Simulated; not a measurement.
# RbH (model cell, started as layered BN type): relaxing the cell for a phonon run

Aim: bring RbH (model cell, started as layered BN type) to small forces and stress, as phonons need.

Main program and level: unnamed code; DFT PBEsol, scalar-relativistic, plane waves, PAW; PAW set soft_1.

The structure was built from a prototype and need not be the compound's stable phase.

### Step 1. Starting point

It takes space group P6_3/mmc (No. 194, hexagonal). The conventional cell has a = 4.653 Å, b = 4.653 Å, c = 6.716 Å, α = 90.00°, β = 90.00°, γ = 120.00°. Rb has 3 H at 2.69 Å nearest. Nearest to H lie 3 Rb at 2.69 Å. Farther neighbours are not listed.

Coordinates:

```cif
data_structure
_symmetry_space_group_name_H-M 'P 1'
_symmetry_Int_Tables_number 1
_cell_length_a 4.6530
_cell_length_b 4.6530
_cell_length_c 6.7160
_cell_angle_alpha 90.000
_cell_angle_beta 90.000
_cell_angle_gamma 120.000
_cell_volume 125.92
loop_
_atom_site_label
_atom_site_type_symbol
_atom_site_fract_x
_atom_site_fract_y
_atom_site_fract_z
_atom_site_occupancy
Rb1 Rb 0.33333 0.66667 0.25000 1
Rb2 Rb 0.66667 0.33333 0.75000 1
H3 H 0.66667 0.33333 0.25000 1
H4 H 0.33333 0.66667 0.75000 1
```

### Step 2. Probe on a coarse mesh

A quick single point on a coarse mesh tells whether the cell has a gap and how far it is from rest, which sets the k mesh and smearing that follow.

Contents of input.yaml:

```yaml
crystal:
  lattice:
    - [4.65298, 0.0, 0.0]
    - [-2.32649, 4.0296, 0.0]
    - [0.0, 0.0, 6.716]
  atoms:
    - { symbol: Rb, position: [0.333333, 0.666667, 0.25] }
    - { symbol: Rb, position: [0.666667, 0.333333, 0.75] }
    - { symbol: H, position: [0.666667, 0.333333, 0.25] }
    - { symbol: H, position: [0.333333, 0.666667, 0.75] }
kpoints:
  mp_grid: { grid: [6, 6, 4] }
hamiltonian:
  xc: pbesol
  pseudopotentials: { kind: paw, paw: { folder: soft_1 }, xc_functional: pbe }
scf:
  occupations: { method: gaussian, width: 0.1 }
output:
  forces: true
  stress: true
  eigenvalues: true
```

Run with:

```bash
$ dft run input.yaml --threads 4 --pin off --max-ram 10240MiB --backend cpu --events-out ev --progress --plain --runs-dir out
```

Numbers of over 12 decimals in the logs are rounded to 6 here.

Log:

```text
[...]
P = ⅓ Tr σ = 0.5034 GPa (5.034 kbar)
--- Band table (eV; the first three rows and the last of 21) ---
  k-point 0: bands = [... 6 lower, -8.5750, -8.5750, -0.2455, 0.7319, 5.8704, 6.5305, 7.3469, 7.3469]
  k-point 1: bands = [... 6 lower, -8.5861, -8.5861, -0.0547, 0.6557, 5.6618, 6.2197, 7.2541, 7.2541]
  k-point 2: bands = [... 6 lower, -8.6129, -8.6129, 0.3575, 0.3575, 5.6850, 5.6850, 7.3134, 7.3134]
  k-point 20: bands = [... 6 lower, -8.6316, -8.6316, 1.3759, 1.3759, 5.4358, 5.4358, 5.4363, 5.4363]
[key lines of the parts left out:]
SCF converged after 7 iterations
Free energy (F): -6465.685380 eV
Fermi energy:    3.011581 eV
```

Run time: 7.3 s. Hardware: 4 threads of Intel Xeon Platinum 8488C (Sapphire Rapids), shared host; peak memory 0.43 GiB; 3.3 s of CPU time.

Numbers from this step:

| Item | Value |
| --- | --- |
| pressure | 0.5034 GPa |
| gap on the k-mesh | 3.273 eV |
| volume per atom | 31.48 Å³ |
| direct gap on mesh | 3.357 eV |

The coarse mesh shows a gap of 3.27 eV and a pressure of 0.5 GPa.

### Step 3. Bringing the structure to rest

Harmonic phonons are second derivatives at a point where the forces vanish, and they are wanted at zero stress, so atoms and cell are relaxed first.

input.yaml, as its differences from that of step 2:

```diff
@@ -16,3 +16,3 @@
 scf:
-  occupations: { method: gaussian, width: 0.1 }
+  occupations: { method: gaussian, width: 0.02 }
 output:
@@ -21 +21,6 @@
   eigenvalues: true
+relax:
+  adjacent_minimum: "off"
+  f_tol: 0.005
+  max_steps: 80
+  cell: { stress_tol: 0.05 }
```

Log:

```text
[...]
Crystal: 4 atoms, lattice volume = 125.923 Å³
Basis set: ecut = 420 eV, 2489 PW (Γ), exchange–correlation on 64×64×90 points (8 copies of the dense FFT grid, shifted against one another)
Bands: 14, of which v1, the nominal top of the filled ones, is band 10 counted from 1 (9 counted from 0)
Symmetry: 24 space group operations
[...]
k-points: 21 of 144
[...]
SCF iter   1: F=—  HF=-6466.734487 eV  |F-HF|=—  |Δ(HF+E_count)|=         —  Δρ=3.82e-2  dr2=3.14e0  ethr=3.10e-3  ⟨swp⟩=7.7  Hψ=1844  notcnv=0
[...]
SCF iter   7: F=-6465.685380 eV  HF=-6465.685380 eV  |F-HF|=8.32e-8  |Δ(HF+E_count)|=   7.91e-7  Δρ=4.19e-6  dr2=2.63e-8  ethr=5.00e-10  ⟨swp⟩=8.0  Hψ=1846  notcnv=0
SCF 1 converged in 7 iterations: F = -6465.685380 eV  dr2 = 2.63e-8
[...]
relax step   1: F+E_penalty+E_count = -6465.68537999 eV  Δ(F+E_penalty+E_count) = +0.000e0 eV  max|allowed force component| = 1.480e-16 eV/Å  Δτ_max = 0.0000 Å  P = +0.503 GPa  Ω = 125.923 Å³  (7 SCF iters, dr2 threshold 1.00e-7 eV, accepted)
Crystal: 4 atoms, lattice volume = 128.295 Å³
Basis set: ecut = 420 eV, 2499 PW (Γ), exchange–correlation on 64×64×90 points (8 copies of the dense FFT grid, shifted against one another)
[...]
iter 1 solved again at ethr=2.51e-5 eV; its pass at ethr=3.10e-3 eV (dr2=5.02e-3 eV) is discarded
[...]
SCF iter   5: F=-6465.761861 eV  HF=-6465.761860 eV  |F-HF|=6.05e-7  |Δ(HF+E_count)|=   3.90e-6  Δρ=5.98e-6  dr2=1.04e-7  ethr=2.00e-9  ⟨swp⟩=7.7  Hψ=1637  notcnv=0
SCF 2 converged in 5 iterations: F = -6465.761861 eV  dr2 = 1.04e-7
relax step   2: F+E_penalty+E_count = -6465.76186064 eV  Δ(F+E_penalty+E_count) = -7.648e-2 eV  max|allowed force component| = 2.220e-16 eV/Å  Δτ_max = 0.0000 Å  P = -0.004 GPa  Ω = 128.295 Å³  energy of the carried Pulay correction = -2.844e-4 eV  (5 SCF iters, dr2 threshold 4.00e-7 eV, accepted)
Crystal: 4 atoms, lattice volume = 126.038 Å³
Basis set: ecut = 420 eV, 2415 PW (Γ), exchange–correlation on 64×64×90 points (8 copies of the dense FFT grid, shifted against one another)
[...]
SCF iter   5: F=-6465.816444 eV  HF=-6465.816444 eV  |F-HF|=1.25e-7  |Δ(HF+E_count)|=   2.94e-6  Δρ=4.23e-6  dr2=2.67e-8  ethr=2.00e-9  ⟨swp⟩=7.1  Hψ=1569  notcnv=0
SCF 3 converged in 5 iterations: F = -6465.816444 eV  dr2 = 2.67e-8
relax step   3: F+E_penalty+E_count = -6465.81644389 eV  Δ(F+E_penalty+E_count) = -5.458e-2 eV  max|allowed force component| = 4.072e-16 eV/Å  Δτ_max = 0.0000 Å  P = -0.040 GPa  Ω = 126.038 Å³  energy of the carried Pulay correction = -5.247e-5 eV  (5 SCF iters, dr2 threshold 4.00e-7 eV, accepted)
[...]
relax step   4: F+E_penalty+E_count = -6465.83380281 eV  Δ(F+E_penalty+E_count) = -1.736e-2 eV  max|allowed force component| = 1.064e-16 eV/Å  Δτ_max = 0.0000 Å  P = +0.190 GPa  Ω = 122.897 Å³  energy of the carried Pulay correction = +2.872e-4 eV  (5 SCF iters, dr2 threshold 4.00e-7 eV, accepted)
[...]
relax step   5: F+E_penalty+E_count = -6465.83494301 eV  Δ(F+E_penalty+E_count) = -1.140e-3 eV  max|allowed force component| = 1.064e-16 eV/Å  Δτ_max = 0.0000 Å  P = -0.036 GPa  Ω = 125.564 Å³  energy of the carried Pulay correction = -1.748e-5 eV  (5 SCF iters, dr2 threshold 2.10e-7 eV, accepted)
Basis set: ecut = 420 eV, 2473 PW (Γ), exchange–correlation on 72×72×80 points (8 copies of the dense FFT grid, shifted against one another)
[...]
SCF iter   7: F=-6465.836198 eV  HF=-6465.836198 eV  |F-HF|=9.09e-12  |Δ(HF+E_count)|=  1.03e-10  Δρ=2.86e-8  dr2=1.20e-12  ethr=1.00e-12  ⟨swp⟩=5.1  Hψ=1053  notcnv=0
SCF 6 converged in 7 iterations: F = -6465.836198 eV  dr2 = 1.20e-12
relax step   6: F+E_penalty+E_count = -6465.83619770 eV  Δ(F+E_penalty+E_count) = -1.255e-3 eV  max|allowed force component| = 1.619e-16 eV/Å  Δτ_max = 0.0000 Å  P = -0.027 GPa  Ω = 125.564 Å³  stress off target by 2.73e-2 GPa  SCF on the basis re-selected at this cell (its energy is not comparable with the rows above)  (7 SCF iters)
basis re-selected at this cell: Δ(F+E_penalty+E_count) = -1.255e-3 eV, ΔP = +0.009 GPa vs the last step (what re-selecting the basis moved, of the pressure what is left beyond the Pulay correction that the steps carried, after the strain that the cell walked since its last selection, with what the two solves' SCF thresholds leave and, on support functions, any second-order correction that the steps lacked; it is no measure of the basis error at this ecutwfc). The dense FFT grid was sized anew with the basis: this SCF ran on 36×36×40 points, the steps before it on 32×32×45, so part of this shift can come from that change (see relax.cell in the input reference). [rest of the remark cut]
SCF converged after 7 iterations
Free energy (F): -6465.836198 eV
[...]
Internal energy: -6465.836198 eV  (E = F + TS)
E sigma→0 (E₀):  -6465.836198 eV
Fermi energy:    2.960631 eV
[...]
--- Stress (GPa, compression-positive) ---
       -0.026910       0.000000       0.000000
       -0.000000      -0.026910       0.000000
        0.000000       0.000000      -0.027348
  P = ⅓ Tr σ = -0.0271 GPa (-0.271 kbar)
--- Band table (eV; the first three rows and the last of 21) ---
  k-point 0: bands = [... 6 lower, -8.6312, -8.5104, -0.2567, 0.8456, 6.4108, 6.9568, 6.9568, 7.0088]
  k-point 1: bands = [... 6 lower, -8.6542, -8.5966, 0.0474, 0.8799, 6.3802, 6.4367, 6.7456, 6.7456]
  k-point 2: bands = [... 6 lower, -8.7095, -8.7095, 0.6408, 0.6408, 6.1357, 6.1357, 6.7888, 6.7888]
  k-point 20: bands = [... 6 lower, -8.5526, -8.5526, 1.3846, 1.3846, 5.3665, 5.3665, 5.4926, 5.4926]
--- Relaxed structure (5 steps of the walk, 5 accepted, 1 SCFs on fresh bases) ---
  F+E_penalty+E_count = -6465.83619770 eV   max|allowed force component| = 1.619e-16 eV/Å   (the final SCF, on the basis selected at the relaxed cell)
  cell:  # Å, volume = 125.5639 Å³
    - [4.959908, 0, 0.0]
    - [-2.479954, 4.295406, 0.0]
    - [0.0, 0.0, 5.893688]
  atoms:
    - { symbol: Rb, position: [0.333333, 0.666667, 0.25] }
    - { symbol: Rb, position: [0.666667, 0.333333, 0.750000] }
    - { symbol: H, position: [0.666667, 0.333333, 0.25] }
    - { symbol: H, position: [0.333333, 0.666667, 0.750000] }
```

The job ended after 3.1 s (4 threads; peak memory 0.47 GiB; 10 s of CPU time).

Relaxation path:

| step | energy less that of the first step (eV) | largest force component (eV/Å) | pressure (GPa) | volume (Å³) |
| --- | --- | --- | --- | --- |
| 1 | 0.0000 | 0.0000 | 0.50 | 125.92 |
| 2 | -0.0765 | 0.0000 | 0.00 | 128.30 |
| 3 | -0.1311 | 0.0000 | -0.04 | 126.04 |
| 4 | -0.1484 | 0.0000 | 0.19 | 122.90 |
| 5 | -0.1496 | 0.0000 | -0.04 | 125.56 |
| 6* | -0.1508 | 0.0000 | -0.03 | 125.56 |

Relaxation steps marked * repeat the geometry before them on a plane-wave basis chosen anew for their cell, so energy and pressure can jump there.

The run keeps the 24 symmetry operations that it works with, so distortions that break them were not tested.

| cell as run | before | after | change |
| --- | --- | --- | --- |
| a (Å) | 4.653 | 4.960 | +6.6 % |
| b (Å) | 4.653 | 4.960 | +6.6 % |
| c (Å) | 6.716 | 5.894 | -12.2 % |
| volume (Å³/atom) | 31.48 | 31.39 | -0.3 % |

The relaxed structure:

```cif
data_structure
_symmetry_space_group_name_H-M 'P 1'
_symmetry_Int_Tables_number 1
_cell_length_a 4.9599
_cell_length_b 4.9599
_cell_length_c 5.8937
_cell_angle_alpha 90.000
_cell_angle_beta 90.000
_cell_angle_gamma 120.000
_cell_volume 125.56
loop_
_atom_site_label
_atom_site_type_symbol
_atom_site_fract_x
_atom_site_fract_y
_atom_site_fract_z
_atom_site_occupancy
Rb1 Rb 0.33333 0.66667 0.25000 1
Rb2 Rb 0.66667 0.33333 0.75000 1
H3 H 0.66667 0.33333 0.25000 1
H4 H 0.33333 0.66667 0.75000 1
```

Numbers from this step:

| Item | Value |
| --- | --- |
| pressure | -0.02706 GPa |
| gap on the k-mesh | 3.152 eV |
| volume per atom | 31.39 Å³ |
| direct gap on mesh | 3.328 eV |

In this step the volume went from 31.48 to 31.39 Å³/atom.

### Step 4. Relaxing to small forces for the phonons

Phonons need a cell at rest on their own settings, so the relaxation is repeated with tight tolerances on forces and stress, using the mesh and the filling of the phonon run that follows.

input.yaml, the sections that differ from step 3:

```yaml
crystal:
  lattice:
    - [4.9599076689, 0.0, 0.0]
    - [-2.4799538345, 4.2954060417, 0.0]
    - [0.0, 0.0, 5.8936875249]
  atoms:
    - { symbol: Rb, position: [0.3333333333, 0.6666666667, 0.25] }
    - { symbol: Rb, position: [0.6666666667, 0.3333333333, 0.75] }
    - { symbol: H, position: [0.6666666667, 0.3333333333, 0.25] }
    - { symbol: H, position: [0.3333333333, 0.6666666667, 0.75] }
scf:
  occupations: { method: fixed }
relax:
  adjacent_minimum: "off"
  f_tol: 0.001
  max_steps: 60
  cell: { stress_tol: 0.01 }
# kpoints, hamiltonian, output: as in step 3
```

Log:

```text
[...]
Crystal: 4 atoms, lattice volume = 125.564 Å³
Basis set: ecut = 420 eV, 2473 PW (Γ), exchange–correlation on 72×72×80 points (8 copies of the dense FFT grid, shifted against one another)
Bands: 14, of which v1, the nominal top of the filled ones, is band 10 counted from 1 (9 counted from 0)
[... 1 set-up line as in the run before ...]
[...]
k-points: 21 of 144
[...]
--- Relaxed structure (3 steps of the walk, 3 accepted, 1 SCFs on fresh bases) ---
[...]
cell:  # Å, volume = 125.2194 Å³
    - [4.955156, 2.883986177253241e-11, 0.0]
    - [-2.477578, 4.291291, 0.0]
    - [0.0, 0.0, 5.888792]
  atoms:
    - { symbol: Rb, position: [0.333333, 0.666667, 0.25] }
    - { symbol: Rb, position: [0.666667, 0.333333, 0.750000] }
    - { symbol: H, position: [0.666667, 0.333333, 0.25] }
    - { symbol: H, position: [0.333333, 0.666667, 0.750000] }
[key lines of the parts left out:]
SCF converged after 5 iterations
Free energy (F): -6465.836228 eV
Fermi energy:    1.400555 eV
P = ⅓ Tr σ = -0.0002 GPa (-0.002 kbar)
```

Elapsed: 1.8 s, on 4 threads; peak memory 0.45 GiB.

Little changed from the start: no atom moved by 0.005 Å and no cell edge by 0.1 %.

Numbers from this step:

* pressure: -1.92e-4 GPa
* volume per atom: 31.30 Å³
* direct gap on mesh: 3.329 eV

The forces vanish by symmetry and the pressure is 0.000 GPa, within the tolerances set. The cell now holds 31.30 Å³/atom.

### Step 5. Summary of results

| Item | Value |
| --- | --- |
| space group after relaxation (within 0.01 Å) | P6_3/mmc |
| lattice constant a | 4.955 Å |
| lattice constant b | 4.955 Å |
| lattice constant c | 5.889 Å |
| volume per atom | 31.3 Å³ |
| gap on the k-mesh | 3.15 eV |

In words: The forces vanish by symmetry and the pressure is 0.000 GPa, within the tolerances set. The cell now holds 31.30 Å³/atom. The relaxation keeps the symmetry of its start, so it says nothing on stability against lower symmetry. The PAW files were made for PBE and serve the other functionals too. The starting cell was built on a prototype and not taken from a measurement, so the phase need not exist.

[Logs are printed without paths, hosts, clocks, repeated set-up lines and the standing remarks that a program may print on its own settings, such as how far it seeks lower states.]

[Hosts, paths, dates, database ids (printed as entryN), source tags and the programs' standing remarks are cut or masked in the printed files.]
